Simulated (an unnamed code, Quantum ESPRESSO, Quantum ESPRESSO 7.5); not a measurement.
# Complex bands of PbSe, rock salt type, lattice constant set to 6.299 Å

Aim: how fast states decay in the gap of PbSe, rock salt type, lattice constant set to 6.299 Å.

Program: Quantum ESPRESSO 7.5. Level of theory: plane-wave DFT, LDA, GBRV ultrasoft pseudopotentials (cross-check by the unnamed code with PAW datasets). Results are calculated unless marked as measured.

### Step 1. The structure

The structure is cubic, space group Fm-3m (No. 225). Conventional cell: a = 6.299 Å, b = 6.299 Å, c = 6.299 Å, α = 90.00°, β = 90.00°, γ = 90.00°. Nearest to Pb lie 6 Se at 3.15 Å. Se has 6 Pb at 3.15 Å nearest. Farther neighbours and most contacts between anions are not listed.

### Step 2. SCF with pw.x

pwcond needs a cell whose third axis lies along the current and stands perpendicular to the other two.

The input, scf.in:

```
&control
  prefix = 'scf'
  outdir = './out'
  pseudo_dir = './pseudo'
  calculation = 'scf'
  tprnfor = .true.
/
&system
  ibrav = 0
  nat = 4
  ntyp = 2
  ecutwfc = 40
  ecutrho = 200
  occupations = 'fixed'
  nbnd = 24
/
&electrons
  conv_thr = 1e-09
  mixing_beta = 0.6
  electron_maxstep = 120
/
ATOMIC_SPECIES
  Pb  207.2000  pb_lda_v1.uspp.F.UPF
  Se  78.9710  se_lda_v1.uspp.F.UPF
CELL_PARAMETERS angstrom
  4.45406561469406 0.00000000000000 0.00000000000000
  0.00000000000000 4.45406561469406 0.00000000000000
  0.00000000000000 0.00000000000000 6.29900000000000
ATOMIC_POSITIONS crystal
  Pb  0.000000000000 0.000000000000 0.000000000000
  Se  0.500000000000 0.500000000000 0.000000000000
  Pb  0.500000000000 0.500000000000 0.500000000000
  Se  0.000000000000 0.000000000000 0.500000000000
K_POINTS automatic
  6 6 4 0 0 0
```

Launch:

```console
> OMP_NUM_THREADS=1 mpirun -n 2 pw.x -nk 2 -in scf.in > scf.out
```

What it wrote:

```text
Program PWSCF v.7.5 starts
[citation notice left out]

     Parallel version (MPI & OpenMP), running on       2 processor cores
     Number of MPI processes:                 2
     Threads/MPI process:                     1

     MPI processes distributed on     1 nodes
[...]
Current dimensions of program PWSCF are:
     Max number of different atomic species (ntypx) = 10
     Max number of k-points (npk) =  40000
     Max angular momentum in pseudopotentials (lmaxx) =  4
     Found identity + ( -0.5000 -0.5000 -0.5000) symmetry
     This is a supercell, fractional translations are disabled
     Message from routine setup:
     using ibrav=0 with symmetry is DISCOURAGED, use correct ibrav instead

     K-points division:     npool     =       2
     Subspace diagonalization in iterative solution of the eigenvalue problem:
     a serial algorithm will be used

     G-vector sticks info
     --------------------
     sticks:   dense  smooth     PW     G-vecs:    dense   smooth      PW
     Sum        1117     885    277                40265    28803    4743

     Using Slab Decomposition

     bravais-lattice index     =            0
     lattice parameter (alat)  =       8.4170  a.u.
     unit-cell volume          =     843.2987 (a.u.)^3
     number of atoms/cell      =            4
     number of atomic types    =            2
     number of electrons       =        40.00
     number of Kohn-Sham states=           24
     kinetic-energy cutoff     =      40.0000  Ry
     charge density cutoff     =     200.0000  Ry
     scf convergence threshold =      1.0E-09
     mixing beta               =       0.6000
     number of iterations used =            8  plain     mixing
     Exchange-correlation= SLA  PZ   NOGX NOGC
                           (   1   1   0   0   0   0   0)

     celldm(1)=   8.416964  celldm(2)=   0.000000  celldm(3)=   0.000000
     celldm(4)=   0.000000  celldm(5)=   0.000000  celldm(6)=   0.000000

     crystal axes: (cart. coord. in units of alat)
               a(1) = (   1.000000   0.000000   0.000000 )
               a(2) = (   0.000000   1.000000   0.000000 )
               a(3) = (   0.000000   0.000000   1.414214 )

     reciprocal axes: (cart. coord. in units 2 pi/alat)
               b(1) = (  1.000000  0.000000  0.000000 )
               b(2) = (  0.000000  1.000000  0.000000 )
               b(3) = (  0.000000  0.000000  0.707107 )

     PseudoPot. # 1 for Pb read from file:
     ./pseudo/pb_lda_v1.uspp.F.UPF
     Pseudo is Ultrasoft + core correction, Zval = 14.0
     Generated by new atomic code, or converted to UPF format
     Using radial grid of  899 points,  6 beta functions with:
                l(1) =   0
                l(2) =   0
                l(3) =   1
                l(4) =   1
                l(5) =   2
                l(6) =   2
     Q(r) pseudized with  6 coefficients,  rinner =    1.000   1.000   1.000
                                                       1.000   1.000

     PseudoPot. # 2 for Se read from file:
     ./pseudo/se_lda_v1.uspp.F.UPF
     Pseudo is Ultrasoft + core correction, Zval =  6.0
     Generated by new atomic code, or converted to UPF format
     Using radial grid of  877 points,  6 beta functions with:
                l(1) =   0
                l(2) =   0
                l(3) =   1
                l(4) =   1
                l(5) =   2
                l(6) =   2
     Q(r) pseudized with  8 coefficients,  rinner =    1.300   1.300   1.300
                                                       1.300   1.300

     atomic species   valence    mass     pseudopotential
     Pb               14.00   207.20000     Pb( 1.00)
     Se                6.00    78.97100     Se( 1.00)

     16 Sym. Ops., with inversion, found

   Cartesian axes

     site n.     atom                  positions (alat units)
         1        Pb     tau(   1) = (   0.0000000   0.0000000   0.0000000  )
         2        Se     tau(   2) = (   0.5000000   0.5000000   0.0000000  )
         3        Pb     tau(   3) = (   0.5000000   0.5000000   0.7071068  )
         4        Se     tau(   4) = (   0.0000000   0.0000000   0.7071068  )

     number of k points=    30
                       cart. coord. in units 2pi/alat
        k(    1) = (   0.0000000   0.0000000   0.0000000), wk =   0.0138889
        k(    2) = (   0.0000000   0.0000000   0.1767767), wk =   0.0277778
        k(    3) = (   0.0000000   0.0000000  -0.3535534), wk =   0.0138889
        k(    4) = (   0.0000000   0.1666667   0.0000000), wk =   0.0555556
        k(    5) = (   0.0000000   0.1666667   0.1767767), wk =   0.1111111
        k(    6) = (   0.0000000   0.1666667  -0.3535534), wk =   0.0555556
        k(    7) = (   0.0000000   0.3333333   0.0000000), wk =   0.0555556
        k(    8) = (   0.0000000   0.3333333   0.1767767), wk =   0.1111111
        k(    9) = (   0.0000000   0.3333333  -0.3535534), wk =   0.0555556
        k(   10) = (   0.0000000  -0.5000000   0.0000000), wk =   0.0277778
[...]
k(   30) = (  -0.5000000  -0.5000000  -0.3535534), wk =   0.0138889

     Dense  grid:    40265 G-vectors     FFT dimensions: (  40,  40,  54)

     Smooth grid:    28803 G-vectors     FFT dimensions: (  36,  36,  48)

     Estimated max dynamical RAM per process >     109.84 MB

     Estimated total dynamical RAM >     209.85 MB

     Check: negative core charge=   -0.000006

     Initial potential from superposition of free atoms

     starting charge      39.9963, renormalised to      40.0000

     negative rho (up, down):  2.807E-02 0.000E+00
     Starting wfcs are   26 randomized atomic wfcs

     total cpu time spent up to now is        1.9 secs

     per-process dynamical memory:    52.2 Mb

     Self-consistent Calculation

     iteration #  1     ecut=    40.00 Ry     beta= 0.60
     Davidson diagonalization with overlap
     ethr =  1.00E-02,  avg # of iterations =  2.1

     Threshold (ethr) on eigenvalues was too large:
     Diagonalizing with lowered threshold

     Davidson diagonalization with overlap
     ethr =  4.49E-04,  avg # of iterations =  1.3

     negative rho (up, down):  2.655E-02 0.000E+00

     total cpu time spent up to now is        4.4 secs

     total energy              =    -414.49969260 Ry
     estimated scf accuracy    <       0.17465103 Ry

     iteration #  2     ecut=    40.00 Ry     beta= 0.60
[...]
negative rho (up, down):  2.706E-02 0.000E+00

[...]
total energy              =    -414.54978821 Ry
     estimated scf accuracy    <       0.08444511 Ry

     iteration #  3     ecut=    40.00 Ry     beta= 0.60
[...]
negative rho (up, down):  2.691E-02 0.000E+00

[...]
total energy              =    -414.56710608 Ry
     estimated scf accuracy    <       0.00093937 Ry

     iteration #  4     ecut=    40.00 Ry     beta= 0.60
[...]
negative rho (up, down):  2.693E-02 0.000E+00

[...]
total energy              =    -414.56724533 Ry
     estimated scf accuracy    <       0.00005643 Ry

     iteration #  5     ecut=    40.00 Ry     beta= 0.60
[...]
negative rho (up, down):  2.702E-02 0.000E+00

[...]
total energy              =    -414.56732639 Ry
     estimated scf accuracy    <       0.00000722 Ry

     iteration #  6     ecut=    40.00 Ry     beta= 0.60
[...]
negative rho (up, down):  2.710E-02 0.000E+00

[...]
total energy              =    -414.56732939 Ry
     estimated scf accuracy    <       0.00000069 Ry

     iteration #  7     ecut=    40.00 Ry     beta= 0.60
[...]
negative rho (up, down):  2.710E-02 0.000E+00

[...]
total energy              =    -414.56732998 Ry
     estimated scf accuracy    <       0.00000018 Ry

     iteration #  8     ecut=    40.00 Ry     beta= 0.60
[...]
negative rho (up, down):  2.710E-02 0.000E+00

[...]
total energy              =    -414.56733003 Ry
     estimated scf accuracy    <       0.00000001 Ry

     iteration #  9     ecut=    40.00 Ry     beta= 0.60
[...]
negative rho (up, down):  2.710E-02 0.000E+00

[...]
total energy              =    -414.56733004 Ry
     estimated scf accuracy    <          2.9E-09 Ry

     iteration # 10     ecut=    40.00 Ry     beta= 0.60
[...]
negative rho (up, down):  2.710E-02 0.000E+00

[...]
End of self-consistent calculation

          k = 0.0000 0.0000 0.0000 (  3579 PWs)   bands (ev):

   -10.1092 -10.0403 -10.0292 -10.0292 -10.0275 -10.0266 -10.0244 -10.0104
    -9.9965  -9.9965  -6.3825  -5.2436  -0.8087  -0.0020   2.2511   3.8507
     3.8507   5.0831   5.0842   5.0842  10.5478  10.9687  10.9701  10.9701

          k = 0.0000 0.0000 0.1768 (  3604 PWs)   bands (ev):

   -10.0921 -10.0384 -10.0332 -10.0294 -10.0246 -10.0246 -10.0223 -10.0125
   -10.0015 -10.0015  -6.2474  -5.4444  -0.9222  -0.3241   3.1968   4.0108
     4.0108   4.8805   4.8805   5.7174   9.1254  10.8878  10.8879  10.9243

          k = 0.0000 0.0000-0.3536 (  3624 PWs)   bands (ev):

   -10.0575 -10.0575 -10.0339 -10.0339 -10.0174 -10.0174 -10.0132 -10.0132
   -10.0132 -10.0132  -5.8792  -5.8792  -0.7975  -0.7975   4.4237   4.4237
     4.4237   4.4237   5.1983   5.1983   8.8395   8.8395  11.0632  11.0633

          k = 0.0000 0.1667 0.0000 (  3613 PWs)   bands (ev):

   -10.0987 -10.0347 -10.0290 -10.0288 -10.0274 -10.0268 -10.0217 -10.0154
   -10.0007  -9.9985  -6.2631  -5.2352  -1.0647  -0.3186   2.4192   4.0606
     4.1570   4.8888   5.2355   5.4053   9.7218  10.1179  10.4067  10.8211

          k = 0.0000 0.1667 0.1768 (  3605 PWs)   bands (ev):

   -10.0832 -10.0337 -10.0332 -10.0299 -10.0274 -10.0211 -10.0191 -10.0186
   -10.0048 -10.0010  -6.1369  -5.4085  -1.1801  -0.6285   3.3118   4.2168
     4.3480   5.0483   5.1311   5.6250   8.9979   9.8798  10.0690  10.0891

          k = 0.0000 0.1667-0.3536 (  3608 PWs)   bands (ev):

   -10.0528 -10.0528 -10.0297 -10.0297 -10.0261 -10.0261 -10.0140 -10.0140
   -10.0084 -10.0084  -5.7974  -5.7974  -1.0788  -1.0788   4.6164   4.6164
     4.6222   4.6222   5.4163   5.4163   8.4990   8.4990  10.0998  10.0998

[...]
highest occupied, lowest unoccupied level (ev):     6.4988    6.9258

!    total energy              =    -414.56733004 Ry
     estimated scf accuracy    <          6.8E-10 Ry

     The total energy is the sum of the following terms:
     one-electron contribution =     -88.85468256 Ry
     hartree contribution      =      68.35549198 Ry
     xc contribution           =    -184.58770333 Ry
     ewald contribution        =    -209.48043614 Ry

     convergence has been achieved in  10 iterations

     negative rho (up, down):  2.710E-02 0.000E+00

     Forces acting on atoms (cartesian axes, Ry/au):

     atom    1 type  1   force =     0.00000000    0.00000000    0.00000000
     atom    2 type  2   force =     0.00000000    0.00000000    0.00000000
     atom    3 type  1   force =     0.00000000    0.00000000    0.00000000
     atom    4 type  2   force =     0.00000000    0.00000000    0.00000000

     Total force =     0.000000     Total SCF correction =     0.000000

[...]
=------------------------------------------------------------------------------=
   JOB DONE.
=------------------------------------------------------------------------------=
```

Elapsed: 22 s, on 2 MPI ranks of Intel Xeon Platinum 8488C (Sapphire Rapids), shared host; peak memory 0.3 GiB; 43 s of CPU time.

This step gave:

| Property | Result |
| --- | --- |
| free energy | -5640.4759 eV |
| valence top, on the run's zero | 6.499 eV |
| conduction bottom, on the run's zero | 6.926 eV |
| gap by band count | 0.4270 eV |

The program's own clock; routines nest. Time by routine:

| routine | wall time (s) | calls |
| --- | --- | --- |
| PWSCF | 21.1 | 1 |
| electrons | 18.87 | 1 |
| c_bands | 14.58 | 11 |
| cegterg | 12.06 | 165 |
| h_psi | 8.62 | 937 |
| fftw | 6.76 | 27508 |
| vloc_psi | 6.73 | 937 |
| sum_band | 3.09 | 11 |
| init_run | 1.76 | 1 |
| calbec | 1.33 | 1162 |
| newd | 1.21 | 11 |
| h_psi:calbec | 0.97 | 937 |
| add_vuspsi | 0.82 | 937 |
| s_psi | 0.79 | 937 |

The run needed 10 iterations to bring the estimated error under 1e-09 Ry.

(Part 1 of 4 ends here.)

[Logs are printed without paths, hosts, clocks, repeated set-up lines and the standing remarks that a program may print on its own settings, such as how far it seeks lower states.]

[Hosts, paths, dates, database ids (printed as entryN), source tags and the programs' standing remarks are cut or masked in the printed files.]

[Maps of the electrostatic potential energy from the unnamed code leave out the sawtooth potential of an applied field or a dipole correction, so their vacuum need not be flat; planar profiles and work functions include it.]
